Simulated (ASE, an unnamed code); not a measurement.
# A ladder of settings on twisted Ti2CO2 MXene bilayer, 38.21° (70 atoms), part 2 of 2

One fixed geometry of twisted Ti2CO2 MXene bilayer, 38.21° (70 atoms) is solved on a ladder of settings. A setting counts as converged where the r.m.s. difference of forces stays under 1 % of the r.m.s. force.

unnamed code; Kohn-Sham DFT, PBE+D3(BJ), PAW (set soft_2), plane waves.

The cell: 14 C, 28 Ti and 28 O. The main run has no spin polarisation.

So far. Step 6 (Functional LDA (no dispersion)): Forces differ from the reference by 249 meV/Å r.m.s., 125 % of their size; the gap by -0.065 eV. Step 7 (Isolated slab (cell lengthened by the program)): Forces differ from the reference by 0.25 meV/Å r.m.s., 0.12 % of their size; the energy by +0.32 meV/atom.

## 9. What the reference run shows (continued)

ELF in the cb plane at fractional x = 0.021, with atoms of C and Ti and O within 0.2 Å of it. It is the smooth field of the valence electrons, not physical close to the nuclei.

Ten even steps from '0' (0.00) to '9' (0.83), each cell a mean:
```
11148967973100000000055045011159659963000000
65325899631000000000047564121148889952000000
99632565356510000024434431231014798731000000
88841221464640000158985211331344234310000000
77951111462650000279999512322677500000000000
99731232366631100279989511212766500000000000
86311254223235420169997311221566312100000000
11453255312589850036763112563122255310000000
03676234314899971001210125897312576410000000
13676223112799972000000137999622454210000000
53342123101378851012431148998411121100000000
86311355212224420036875237885332000000000000
98423787423200000158996213652465211000000000
76313798521111100159995101221365224210000000
21112588621256520047873101442232255410000000
01565257522799961013431125886311355310000000
03777223213899972000000158989731232100000000
13675222112799972000001379769951110000000000
21343256411489851000111379879841000000000000
11013799841245420000110137999622344210000000
01138977983111000000013543676325898631000000
00159933895100000000047574132148989852000000
```
Columns run along c (16.0 Å, from fractional 0.28 to 0.86 of the cell), rows up along b (8.0 Å). Atoms in or near the plane, at fractional coordinates: C at (0.37, 0.00), Ti at (0.41, 0.81), O at (0.29, 0.81), Ti at (0.58, 0.96), O at (0.71, 0.96).

Mean Löwdin charges: C -0.91, O -0.61, Ti +1.13 e (they miss 0.35 % of the electrons, so they add up to more than the cell's charge). Mean Bader charges: C -1.72, O -1.13, Ti +1.99 e. Just under the Fermi level the largest share is C p (50 % of the projected weight), just over it Ti d (76 % of the projected weight). The potential stands 5.59 eV above the Fermi level over the upper face and 5.60 eV under the lower one, a reading of the work function, with no dipole correction. The Fermi level falls in a spacing of 0.27 eV between levels, so it is uncertain by that much.

## 10. Local order

These statistics describe the geometry on which the runs were made.

Normalised to the volume that the atoms fill. g(r), total and by pair (bins of 0.2 Å):

```csv
r (Å),total,O-O,O-Ti,O-C,Ti-Ti,Ti-C,C-C
1.90,2.63,0.00,8.20,0.00,0.00,0.00,0.00
2.10,1.88,0.00,0.19,0.00,0.00,11.35,0.00
2.30,0.38,0.00,0.00,0.00,0.00,2.36,0.00
2.50,0.00,0.00,0.00,0.00,0.00,0.00,0.00
2.70,0.10,0.00,0.00,0.60,0.00,0.00,0.00
2.90,1.36,0.44,0.00,7.60,0.35,0.00,0.35
3.10,3.31,7.11,0.00,0.00,10.07,0.00,13.90
3.30,0.05,0.29,0.00,0.00,0.00,0.00,0.00
3.50,0.51,0.19,1.49,0.00,0.00,0.00,0.00
3.70,1.41,0.28,1.90,0.00,0.00,4.69,0.00
3.90,0.11,0.25,0.20,0.00,0.00,0.00,0.00
4.10,0.71,0.14,0.23,3.82,0.00,0.00,0.00
4.30,0.36,0.21,0.21,0.00,1.63,0.00,0.00
4.50,0.09,0.19,0.15,0.00,0.08,0.00,0.00
4.70,2.54,1.68,6.20,0.00,0.03,1.74,0.00
4.90,0.72,0.10,0.15,0.00,0.20,3.92,0.00
5.10,0.92,0.21,0.16,5.06,0.18,0.00,0.00
5.30,1.49,2.54,0.18,0.34,4.86,0.00,4.75
5.50,0.16,0.10,0.18,0.39,0.13,0.00,0.00
5.70,0.29,1.24,0.08,0.19,0.22,0.00,0.00
5.90,0.15,0.09,0.20,0.34,0.11,0.00,0.00
6.10,0.89,1.95,0.14,0.32,1.92,0.23,3.56
6.30,1.23,0.56,3.25,0.22,0.14,0.29,0.00
6.50,0.92,1.30,0.29,0.33,0.11,3.43,0.00
6.70,0.73,0.15,0.34,3.23,0.24,0.24,0.00
6.90,0.50,0.11,0.62,0.13,1.43,0.23,0.00
7.10,0.93,0.11,1.84,0.32,0.12,1.57,0.00
7.30,0.40,0.22,0.19,1.46,0.17,0.20,0.12
```

Bonds by pair of elements; cutoffs follow the first minimum of g(r), held within bounds set by covalent radii, and pairs that aren't listed don't count as bonded:

```csv
pair A-B,cutoff (Å),bonds,mean length (Å),spread (Å),shortest (Å),B about A,A about B
O-Ti,2.64,84,1.97,0.015,1.94,3,3
Ti-C,2.64,84,2.18,0.017,2.13,3,6
```

How many atoms have how many bonded neighbours:

```csv
element,mean,3,6
C,6,0,14
O,3,28,0
Ti,6,0,28
```

With the cutoffs above, all C atoms have 6, all O atoms have 3 and all Ti atoms have 6 bonded neighbours.

A closer look about Ti62, which bears the longest force: 10 atoms, nearest first, numbered in the order of the input, with positions taken from that point.

```csv
atom,x,y,z,distance (Å),bonds,Löwdin charge (e),Fx,Fy,Fz (eV/Å)
Ti62,0.00,0.00,0.00,0.00,6,1.14,0.539,0.264,-0.341
O44,-1.13,-1.31,0.90,1.95,3,-0.60,-0.102,-0.115,-0.004
O69,1.72,-0.33,0.90,1.97,3,-0.62,0.059,0.051,-0.121
O64,-0.55,1.67,0.90,1.97,3,-0.61,-0.160,-0.180,-0.083
C51,-1.69,0.34,-1.33,2.18,6,-0.91,-0.124,-0.091,0.217
C41,0.57,-1.67,-1.33,2.21,6,-0.91,0.152,0.293,0.059
C61,1.18,1.33,-1.33,2.22,6,-0.91,-0.176,-0.122,0.296
Ti52,-2.84,-0.99,-0.01,3.01,6,1.14,-0.276,-0.071,-0.277
Ti42,-0.58,-2.97,-0.01,3.03,6,1.13,0.345,0.119,-0.354
Ti37,-2.27,2.00,-0.03,3.03,6,1.13,0.065,0.113,-0.126
```

The column of bonds counts only the pairs O-Ti within 2.64 Å, Ti-C within 2.64 Å; other neighbours, such as metal atoms beside each other in a compound, aren't counted, and periodic images can show an atom twice.

## 11. Summary of results

| Quantity | Value |
| --- | --- |
| free energy per atom | -1278.3313 eV/atom |
| r.m.s. force component | 0.1991 eV/Å |
| gap (highest filled to lowest empty level) | 0.2705 eV |
| potential in mid-vacuum, over the Fermi level | 5.596 eV |
| wall time of the 6 DFT runs | 16 min |

In words: Tightening the reference moves its forces by 0.12 % with cutting off the images along the normal, within the tolerance. No finished run tests a higher cutoff or a denser k-mesh on its own, so convergence there is open. Of the other numerical variants, Γ point alone (69 %) and cutoff 250 eV (154 %) lie over 1 %. Among the changes of functional, dispersion, potentials or spin set against this reference, functional RPBE+D3(BJ) moves the forces most, by 502 meV/Å r.m.s. (252 %).

In the run with isolated slab (cell lengthened by the program): the potential stands 5.59 eV above the Fermi level over the upper face and 5.61 eV under the lower one, a reading of the work function. The Fermi level falls in a spacing of 0.27 eV between levels, so it is uncertain by that much. In the reference run: filled and empty levels are parted by 0.271 eV on the run's k-points; the mesh holds the band edges only if they fold onto it, so the gap at this level can be narrower or closed, while semilocal functionals tend to narrow gaps against experiment. The potential stands 5.59 eV above the Fermi level over the upper face and 5.60 eV under the lower one, a reading of the work function, with no dipole correction. The Fermi level falls in a spacing of 0.27 eV between levels, so it is uncertain by that much. With the cutoffs above, all C atoms have 6, all O atoms have 3 and all Ti atoms have 6 bonded neighbours.

What to keep in mind: The geometry was built by rule, was displaced at random and isn't relaxed at this level: its force components are 0.20 eV/Å r.m.s.

Measured cost of this study's runs, whether or not they are used above (Ti2CO2, 70 atoms), on shared hosts:

| program | run | level | k-mesh | cutoff | hardware | runs | wall time |
| --- | --- | --- | --- | --- | --- | --- | --- |
| ASE | building the cell | – | – | – | 1 thread of Intel Xeon at 2.80GHz (Skylake/Cascade Lake) | 1 | 0.72 s |
| unnamed code | SCF and DOS | PBE+D3(BJ) | 2×2×1 | 420 eV | 4 threads of Arm Neoverse V1 | 2 | 4.2 to 6.1 min each |
| unnamed code | SCF and DOS | RPBE+D3(BJ) | 2×2×1 | 420 eV | 4 threads of Arm Neoverse V1 | 1 | 1.9 min |
| unnamed code | SCF and DOS (altered settings) | PBE+D3(BJ) | 2×2×1 | 250 eV | 4 threads of Arm Neoverse V1 | 1 | 64 s |
| unnamed code | SCF and DOS (altered settings) | PBE+D3(BJ) | 1×1×1 | 420 eV | 4 threads of Arm Neoverse V1 | 1 | 25 s |
| unnamed code | SCF and DOS | LDA | 2×2×1 | 420 eV | 4 threads of Arm Neoverse V1 | 1 | 2 min |

[Logs are printed without paths, hosts, clocks, repeated set-up lines and the standing remarks that a program may print on its own settings, such as how far it seeks lower states.]

[Hosts, paths, dates, database ids (printed as entryN), source tags and the programs' standing remarks are cut or masked in the printed files.]
